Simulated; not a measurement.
# Simulated STM of 1 layer of MgS on Cu(100), part 2 of 4

What would an STM show on 1 layer of MgS on Cu(100) at several biases?

Plane-wave DFT, PBE-D3(BJ), built-in PAW (the session's first sound run).

So far, work function, upper face (eV): step 2 (relaxing the slab) 3.79.

## Step 3: Images and spectra

This step: plane-wave DFT, PBE-D3(BJ), built-in PAW; Tersoff-Hamann images.

In the Tersoff-Hamann model the current follows the density of the states between the Fermi level and the bias, at the tip's place. That density is a faint tail, so the mesh is dense, empty bands are added and converged tightly, and narrow windows give the spectrum.

Input file input.yaml:

```yaml
crystal:
  lattice:
    - [3.67695526, 0.0, 0.0]
    - [0.0, 3.67695526, 0.0]
    - [0.0, 0.0, 25.015]
  atoms:
    - { symbol: Cu, position: [0.0, 0.5, 0.3397961223] }
    - { symbol: Cu, position: [0.5, 0.0, 0.3397961223] }
    - { symbol: Cu, position: [0.0, 0.0, 0.4119528283] }
    - { symbol: Cu, position: [0.5, 0.5, 0.4119528283] }
    - { symbol: Cu, position: [0.0, 0.5, 0.4810551329] }
    - { symbol: Cu, position: [0.5, 0.0, 0.4810551329] }
    - { symbol: Cu, position: [0.0, 0.0, 0.5432473562] }
    - { symbol: Cu, position: [0.5, 0.5, 0.5585590216] }
    - { symbol: S, position: [0.5, 0.5, 0.653872477] }
    - { symbol: Mg, position: [0.0, 0.0, 0.6448550267] }
kpoints:
  mp_grid: { grid: [16, 16, 1] }
hamiltonian:
  xc: pbe
  dispersion: d3bj
scf:
  occupations: { method: fermi_dirac, width: 0.05 }
  convergence: { dr2_threshold: 1.0e-09 }
  n_extra_bands: 22
efield:
  axis: 3
  dipole_correction: true
  ramp_position: 0.97
  ramp_width: 0.06
output:
  band_densities:
    - { e_range: [-0.2, 0] }
    - { e_range: [-0.7, 0] }
    - { e_range: [-1.5, 0] }
    - { e_range: [0, 0.2] }
    - { e_range: [0, 0.7] }
    - { e_range: [0, 1.5] }
    - { e_range: [-2.0, -1.8] }
    - { e_range: [-1.8, -1.6] }
    - { e_range: [-1.6, -1.4] }
    - { e_range: [-1.4, -1.2] }
    - { e_range: [-1.2, -1.0] }
    - { e_range: [-1.0, -0.8] }
    - { e_range: [-0.8, -0.6] }
    - { e_range: [-0.6, -0.4] }
    - { e_range: [-0.4, -0.2] }
    - { e_range: [0.2, 0.4] }
    - { e_range: [0.4, 0.6] }
    - { e_range: [0.6, 0.8] }
    - { e_range: [0.8, 1.0] }
    - { e_range: [1.0, 1.2] }
    - { e_range: [1.2, 1.4] }
    - { e_range: [1.4, 1.6] }
    - { e_range: [1.6, 1.8] }
    - { e_range: [1.8, 2.0] }
  band_residual_tolerance: 0.0001
  dos: { projected: true, e_range: [-5, 4] }
  write_potential: true
  write_density: true
  volumetric_format: npy
```

Launch:

```bash
dft run input.yaml --threads 4 --pin off --max-ram 6144MiB --backend cpu --events-out ev --progress --plain --runs-dir out
```

Numbers of over 12 decimals in the logs are rounded to 6 here.

The program printed:

```text
[...]
Crystal: 10 atoms, lattice volume = 338.203 Å³
Basis set: ecut = 420 eV, 6611 PW (Γ)
Bands: 106, of which v1, the nominal top of the filled ones, is band 84 counted from 1 (83 counted from 0)
Symmetry: 8 space group operations
[...]
k-points: 45 of 256
[...]
SCF iter   1: F=—  HF=-55831.334151 eV  |F-HF|=—  |Δ(HF+E_count)|=         —  Δρ=2.15e-3  dr2=2.80e-2  ethr=1.77e-3  p=0.061 e·Å  D=3.25e-2 V/Å  ΔV_dip=-0.81 eV  dr2_dipole=9.60e-4  V_vac-E_F(+/−)=3.67/4.48 eV  ⟨swp⟩=7.2  Hψ=20064  notcnv=0  defer=424
[...]
SCF iter  15: F=-55831.343436 eV  HF=-55831.343436 eV  |F-HF|=3.27e-9  |Δ(HF+E_count)|=   5.75e-9  Δρ=3.79e-7  dr2=5.63e-10  ethr=1.00e-12  p=0.055 e·Å  D=2.96e-2 V/Å  ΔV_dip=-0.74 eV  dr2_dipole=5.26e-13  V_vac-E_F(+/−)=3.78/4.52 eV  ⟨swp⟩=18.6  Hψ=26346  notcnv=0
SCF 1 converged in 15 iterations: F = -55831.343436 eV  dr2 = 5.63e-10
[...]
SCF converged after 15 iterations
Free energy (F): -55831.343436 eV
[...]
Internal energy: -55831.311331 eV  (E = F + TS)
E sigma→0 (E₀):  -55831.327383 eV
Entropy (-TS):   -0.032105 eV (-3.210 meV/atom)
Fermi energy:    2.991852 eV
Dipole field:    D = 0.029596 V/Å  (p = 0.055317 e·Å, saw-weighted, corrected)
Work function:   Φ+ = 3.7798 eV   Φ− = 4.5202 eV
[...]
--- Band table (eV; the first three rows and the last of 45) ---
  k-point 0: bands = [... 80 lower, 1.5352, 1.5770, 1.9284, 3.1691, 4.1807, 5.1360, 5.1360, 6.2939, ... 18 higher]
  k-point 1: bands = [... 80 lower, 1.5436, 1.5880, 1.8969, 3.2531, 4.3021, 4.8175, 5.2362, 6.2708, ... 18 higher]
  k-point 2: bands = [... 80 lower, 1.5461, 1.7580, 1.8150, 3.4567, 4.0920, 4.6071, 5.5189, 5.8943, ... 18 higher]
  k-point 44: bands = [... 80 lower, 2.1907, 2.6368, 2.6368, 2.6988, 2.7998, 2.7998, 2.9409, 2.9473, ... 18 higher]
--- Band densities, each state counted as filled ---
  window                                       electrons  max residual (eV)  cut levels
  e_range: [-0.2, 0]                            0.765625             3.7e-6           0
  e_range: [-0.7, 0]                            2.195312             3.7e-6           0
  e_range: [-1.5, 0]                            8.578125             3.7e-6           0
  e_range: [0, 0.2]                             0.664062             1.2e-5           0
  e_range: [0, 0.7]                             1.765625             1.7e-5           0
  e_range: [0, 1.5]                             4.601562             3.0e-5           0
  e_range: [-2, -1.8]                           7.195312             2.8e-6           0
  e_range: [-1.8, -1.6]                         7.992188             2.8e-6           0
  e_range: [-1.6, -1.4]                         6.960938             2.7e-6           0
  e_range: [-1.4, -1.2]                         1.218750             2.4e-6           0
  e_range: [-1.2, -1]                           0.960938             2.3e-6           0
  e_range: [-1, -0.8]                           0.585938             1.7e-6           0
  e_range: [-0.8, -0.6]                         0.625000             1.7e-6           0
  e_range: [-0.6, -0.4]                         0.781250             1.7e-6           0
  e_range: [-0.4, -0.2]                         0.429688             2.1e-6           0
  e_range: [0.2, 0.4]                           0.476562             1.1e-5           0
  e_range: [0.4, 0.6]                           0.312500             1.0e-5           0
  e_range: [0.6, 0.8]                           0.546875             1.7e-5           0
  e_range: [0.8, 1]                             0.812500             3.0e-5           0
  e_range: [1, 1.2]                             0.570312             1.8e-5           0
  e_range: [1.2, 1.4]                           0.781250             1.3e-5           0
  e_range: [1.4, 1.6]                           0.531250             7.0e-6           0
  e_range: [1.6, 1.8]                           0.218750             4.8e-6           0
  e_range: [1.8, 2]                             0.593750             4.1e-6           0
```

Elapsed: 71 s, on 4 threads of Arm Neoverse V2, shared host; peak memory 2.1 GiB.

This step gave:

```yaml
energy_at_zero_smearing: -55831.3274 eV
work_function_upper_face: 3.780 eV
work_function_lower_face: 4.520 eV
dipole_along_the_normal: 0.05532 e·Å
decay_constant_at_minus_0p2_v: 1.209 Å⁻¹
decay_constant_at_minus_0p7_v: 1.199 Å⁻¹
decay_constant_at_minus_1p5_v: 1.193 Å⁻¹
decay_constant_at_plus_0p2_v: 1.053 Å⁻¹
decay_constant_at_plus_0p7_v: 0.9177 Å⁻¹
decay_constant_at_plus_1p5_v: 0.8680 Å⁻¹
step_between_the_vacuum_levels: -0.7404 eV
```

Tip height over the top atom over a1 and a2. Constant current at the density 4.017e-04 e/Å^3, sample bias +1.5 V.

Ten even steps from '0' (2.94 Å) to '9' (3.06 Å):
```
9998875432100001234578899
9998765432100001234567899
8888765432211112234567888
8877765443222222344567778
7766655544333333445556667
5555555544444444445555555
4444455555555555555554444
3333444555566665555444333
2222344556666666655443222
1112234556777777655432211
0001234566777777665432100
0001234566778877665432100
0001234566778877665432100
0001234566777777665432100
1112234556777777655432211
2222344556666666655443222
3333444555566665555444333
4444455555555555555554444
5555555544444444445555555
7766655544333333445556667
8877765443222222344567778
8888765432211112234567888
9998765432100001234567899
9998875432100001234578899
9998875432100001234578899
```
Columns: a1 from 0 to 0.96; rows upwards: a2 from 0 to 0.96.

Tip height over the top atom over a1 and a2. Constant current at the density 1.902e-05 e/Å^3, sample bias -0.2 V.

Ten even steps from '0' (2.69 Å) to '9' (3.23 Å):
```
0000112333444444333211000
0001122334444444433221100
0011223344555555443322110
1112234455566665554432211
1122344556666666655443221
2223445566777777665544322
2333455677788887776554333
3334556778888888877655433
3344566788899998887665443
4445567788999999887765544
4445667889999999988766544
4445667889999999988766544
4445667889999999988766544
4445667889999999988766544
4445567788999999887765544
3344566788899998887665443
3334556778888888877655433
2333455677788887776554333
2223445566777777665544322
1122344556666666655443221
1112234455566665554432211
0011223344555555443322110
0001122334444444433221100
0000112333444444333211000
0000112233444444332211000
```
Columns: a1 from 0 to 0.96; rows upwards: a2 from 0 to 0.96.

Tip height over the top atom over a1 and a2. Constant current at the density 1.515e-07 e/Å^3, sample bias -0.2 V.

Ten even steps from '_' (4.84 Å) to '@' (5.12 Å):
```
________..::::--======++++++++======--::::..______
______....::----====++++++++++++====----::....____
____....::::--====++++++****++++++====--::::....__
......::::--====++++************++++====--::::....
::::::::--====++++******####******++++====--::::::
::::----====++++****############****++++====----::
------====++++**######%%%%%%%%######**++++====----
--======++++**####%%%%%%%%%%%%%%%%####**++++======
======++++****##%%%%%%@@@@@@@@%%%%%%##****++++====
====++++****####%%%%@@@@@@@@@@@@%%%%####****++++==
++++++++****##%%%%@@@@@@@@@@@@@@@@%%%%##****++++++
++++++****####%%%%@@@@@@@@@@@@@@@@%%%%####****++++
++++++****####%%%%@@@@@@@@@@@@@@@@%%%%####****++++
++++++++****##%%%%@@@@@@@@@@@@@@@@%%%%##****++++++
====++++****####%%%%@@@@@@@@@@@@%%%%####****++++==
======++++****##%%%%%%@@@@@@@@%%%%%%##****++++====
--======++++**####%%%%%%%%%%%%%%%%####**++++======
------====++++**######%%%%%%%%######**++++====----
::::----====++++****############****++++====----::
::::::::--====++++******####******++++====--::::::
......::::--====++++************++++====--::::....
____....::::--====++++++****++++++====--::::....__
______....::----====++++++++++++====----::....____
________..::::--======++++++++======--::::..______
________..::::----====++++++++====----::::..______
```
Columns: a1 from 0 to 0.96; rows upwards: a2 from 0 to 0.96.

Tip height over the top atom over a1 and a2. Constant current at the density 5.208e-05 e/Å^3, sample bias -0.7 V.

Values in Å, 12 rows by 16 columns, each cell a mean:
```
2.60 2.62 2.68 2.74 2.81 2.86 2.90 2.92 2.93 2.91 2.89 2.84 2.78 2.72 2.65 2.61
2.67 2.69 2.75 2.82 2.89 2.94 2.98 3.00 3.01 3.00 2.97 2.92 2.86 2.80 2.73 2.68
2.75 2.78 2.84 2.91 2.98 3.04 3.08 3.10 3.11 3.09 3.06 3.02 2.96 2.89 2.82 2.77
2.83 2.86 2.92 2.99 3.06 3.12 3.16 3.18 3.18 3.17 3.14 3.10 3.04 2.97 2.89 2.84
2.88 2.91 2.98 3.05 3.11 3.17 3.21 3.23 3.24 3.23 3.20 3.15 3.09 3.02 2.95 2.90
2.90 2.93 3.00 3.07 3.14 3.19 3.23 3.25 3.26 3.25 3.22 3.17 3.11 3.05 2.97 2.92
2.89 2.92 2.99 3.06 3.13 3.19 3.22 3.25 3.25 3.24 3.21 3.17 3.11 3.04 2.96 2.91
2.86 2.89 2.95 3.02 3.09 3.15 3.19 3.21 3.22 3.20 3.18 3.13 3.07 3.00 2.93 2.87
2.79 2.82 2.89 2.96 3.03 3.08 3.12 3.14 3.15 3.14 3.11 3.06 3.00 2.93 2.86 2.81
2.71 2.74 2.80 2.87 2.94 2.99 3.03 3.06 3.06 3.05 3.02 2.97 2.91 2.85 2.77 2.73
2.63 2.66 2.71 2.78 2.84 2.90 2.94 2.96 2.97 2.95 2.93 2.88 2.82 2.76 2.69 2.64
2.58 2.61 2.66 2.72 2.79 2.84 2.88 2.90 2.91 2.89 2.87 2.82 2.76 2.70 2.64 2.60
```
Columns: a1 from 0 to 0.96; rows upwards: a2 from 0 to 0.96.

Density over a1 and a2. Constant height 5 Å over the top atom, sample bias -0.2 V.

Values in units of 1e-7 e/Å³, 12 rows by 16 columns, each cell a mean:
```
1.1 1.1 1.1 1.2 1.3 1.4 1.4 1.5 1.5 1.5 1.4 1.4 1.3 1.2 1.1 1.1
1.1 1.2 1.2 1.3 1.4 1.5 1.5 1.6 1.6 1.6 1.5 1.4 1.3 1.3 1.2 1.2
1.2 1.3 1.3 1.4 1.5 1.6 1.7 1.7 1.7 1.7 1.6 1.6 1.5 1.4 1.3 1.3
1.3 1.4 1.4 1.5 1.6 1.7 1.8 1.9 1.9 1.8 1.8 1.7 1.6 1.5 1.4 1.4
1.4 1.5 1.5 1.6 1.7 1.8 1.9 2.0 2.0 2.0 1.9 1.8 1.7 1.6 1.5 1.4
1.5 1.5 1.6 1.7 1.8 1.9 2.0 2.0 2.0 2.0 1.9 1.8 1.7 1.6 1.5 1.5
1.5 1.5 1.6 1.7 1.8 1.9 2.0 2.0 2.0 2.0 1.9 1.8 1.7 1.6 1.5 1.5
1.4 1.4 1.5 1.6 1.7 1.8 1.9 1.9 1.9 1.9 1.8 1.8 1.6 1.5 1.5 1.4
1.3 1.3 1.4 1.5 1.6 1.7 1.7 1.8 1.8 1.8 1.7 1.6 1.5 1.4 1.4 1.3
1.2 1.2 1.3 1.3 1.4 1.5 1.6 1.6 1.7 1.6 1.6 1.5 1.4 1.3 1.2 1.2
1.1 1.1 1.2 1.2 1.3 1.4 1.5 1.5 1.5 1.5 1.5 1.4 1.3 1.2 1.2 1.1
1.1 1.1 1.1 1.2 1.3 1.4 1.4 1.5 1.5 1.5 1.4 1.3 1.3 1.2 1.1 1.1
```
Columns: a1 from 0 to 0.96; rows upwards: a2 from 0 to 0.96.

Local density of states 4 A over the top atom against energy, zero at the Fermi level; values in e/(Å³ eV):

```tsv
energy (eV)	mean over the cell	over S (atom 9)	over Mg (atom 10)
-1.90	3.8e-6	4.0e-6	3.6e-6
-1.70	3.9e-6	4.9e-6	3.0e-6
-1.50	9.3e-6	1.5e-5	5.6e-6
-1.30	6.2e-6	1.0e-5	3.5e-6
-1.10	9.2e-6	1.2e-5	6.9e-6
-0.90	8.1e-6	1.2e-5	5.5e-6
-0.70	1.2e-5	1.6e-5	9.0e-6
-0.50	9.7e-6	1.5e-5	5.3e-6
-0.30	3.1e-6	6.0e-6	1.5e-6
-0.10	8.7e-6	1.3e-5	5.3e-6
0.10	7.7e-6	9.3e-6	6.9e-6
0.30	3.7e-5	3.6e-5	3.8e-5
0.50	4.6e-5	4.7e-5	4.6e-5
0.70	5.1e-5	5.6e-5	4.9e-5
0.90	3.5e-5	4.1e-5	3.4e-5
1.10	2.6e-5	2.7e-5	2.7e-5
1.30	9.2e-5	8.8e-5	1.0e-4
1.50	7.0e-5	7.0e-5	7.2e-5
1.70	1.6e-4	1.5e-4	1.7e-4
1.90	2.9e-5	2.1e-5	4.2e-5
```

States from 0 to 0.7 eV. Table of planar mean of the window's density by height over the top atom:

```tsv
height over the top atom (Å)	planar mean of the window's density (e/Å³)
1.50	0.00140
1.75	9.3e-4
2.00	6.1e-4
2.25	4.0e-4
2.50	2.6e-4
2.75	1.7e-4
3.00	1.1e-4
3.25	7.2e-5
3.50	4.6e-5
3.75	2.9e-5
4.00	1.9e-5
4.25	1.2e-5
4.50	7.3e-6
4.75	4.6e-6
5.00	2.9e-6
5.25	1.8e-6
5.50	1.1e-6
5.75	6.8e-7
6.00	4.2e-7
6.25	2.6e-7
6.50	1.6e-7
6.75	9.7e-8
7.00	5.8e-8
```

Projected DOS per atom over height of the atomic layer and energy from the Fermi level. Layers: Cu2 Cu2 Cu2 Cu2 MgS from below.

Ten even steps from '0' (0.07 states/eV) to '9' (6.08 states/eV), each cell a mean:
```
00000
00000
00000
00000
00000
00000
00000
00000
00000
00000
00000
00000
10000
96540
85660
74470
45560
35440
13341
14521
02210
01101
```
Columns: height of the atomic layer (Å) from 8.5 to 16.2 (not evenly spaced); rows upwards: energy from the Fermi level (eV) from -4.97 to 3.92.

Band density in the ca plane at fractional y = 0.000, with atoms of Cu and Mg within 0.2 Å of it.

Ten steps, logarithmic in the rise over the least value, from '0' (0.00 Å⁻³) to '9' (0.15 Å⁻³), each cell a mean:
```
12233321575433211574444211000000000000000000
12233321233333221233443210000000000000000000
12323321122323332233332100000000000000000000
23346521122336742233321100000000000000000000
23479731112349962233221000000000000000000000
23468621122348852233221000000000000000000000
22334321122324532233322100000000000000000000
12223222222332322233333210000000000000000000
12333321454333221354443210000000000000000000
12233222686443212685444201100000000000000000
```
Columns run along c (16.0 Å, from fractional 0.28 to 0.92 of the cell), rows up along a (3.7 Å). Atoms in or near the plane, at fractional coordinates: Cu at (0.34, 0.50), Cu at (0.41, 0.00), Cu at (0.48, 0.50), Cu at (0.54, 0.00), Mg at (0.64, 0.00).

Band density in the ca plane at fractional y = 0.000, with atoms of Cu and Mg within 0.2 Å of it.

Ten steps, logarithmic in the rise over the least value, from '0' (0.00 Å⁻³) to '9' (0.40 Å⁻³), each cell a mean:
```
22224785332212785443201000000000000000000000
22222443322222444433100000000000000000000000
33222222223322333322100000000000000000000000
66421222347742233221000000000000000000000000
89631122369952222210000000000000000000000000
78621122358842222211000000000000000000000000
44321222234532233321000000000000000000000000
32222333322222344332100000000000000000000000
22223664332212564443200000000000000000000000
22224996432213895443101000000000000000000000
```
Columns run along c (16.0 Å, from fractional 0.33 to 0.97 of the cell), rows up along a (3.7 Å). Atoms in or near the plane, at fractional coordinates: Cu at (0.34, 0.50), Cu at (0.41, 0.00), Cu at (0.48, 0.50), Cu at (0.54, 0.00), Mg at (0.64, 0.00).

Band density in the ca plane at fractional y = 0.000, with atoms of Cu and Mg within 0.2 Å of it.

Ten steps, logarithmic in the rise over the least value, from '0' (0.0 Å⁻³) to '9' (3.2 Å⁻³), each cell a mean:
```
00013785210002674111000000000000000000000000
11002332110001332110000000000000000000000000
22100111111210111100000000000000000000000000
67410000135531011000000000000000000000000000
89620000158831000000000000000000000000000000
78620000147731000000000000000000000000000000
44310000123321111100000000000000000000000000
11101221111101122110000000000000000000000000
10003564110002553110000000000000000000000000
00004896110002785111000000000000000000000000
```
Columns run along c (16.0 Å, from fractional 0.33 to 0.97 of the cell), rows up along a (3.7 Å). Atoms in or near the plane, at fractional coordinates: Cu at (0.34, 0.50), Cu at (0.41, 0.00), Cu at (0.48, 0.50), Cu at (0.54, 0.00), Mg at (0.64, 0.00).

By hand: a state at energy E under a flat barrier decays with κ = 0.512 √(barrier in eV) Å⁻¹. For the window at +0.2 V the mean barrier is 3.78 − (+0.10) = 3.68 eV, so κ = 0.98 Å⁻¹ for states at the zone centre; the fit gives 1.05 Å⁻¹. It is larger, as for states with momentum along the surface, which decay faster.

Over the biases and setpoints the corrugation runs from 0.0064 to 0.69 Å.

(Continued in part 3 of 4.)

[Logs are printed without paths, hosts, clocks, repeated set-up lines and the standing remarks that a program may print on its own settings, such as how far it seeks lower states.]

[Hosts, paths, dates, database ids (printed as entryN), source tags and the programs' standing remarks are cut or masked in the printed files.]
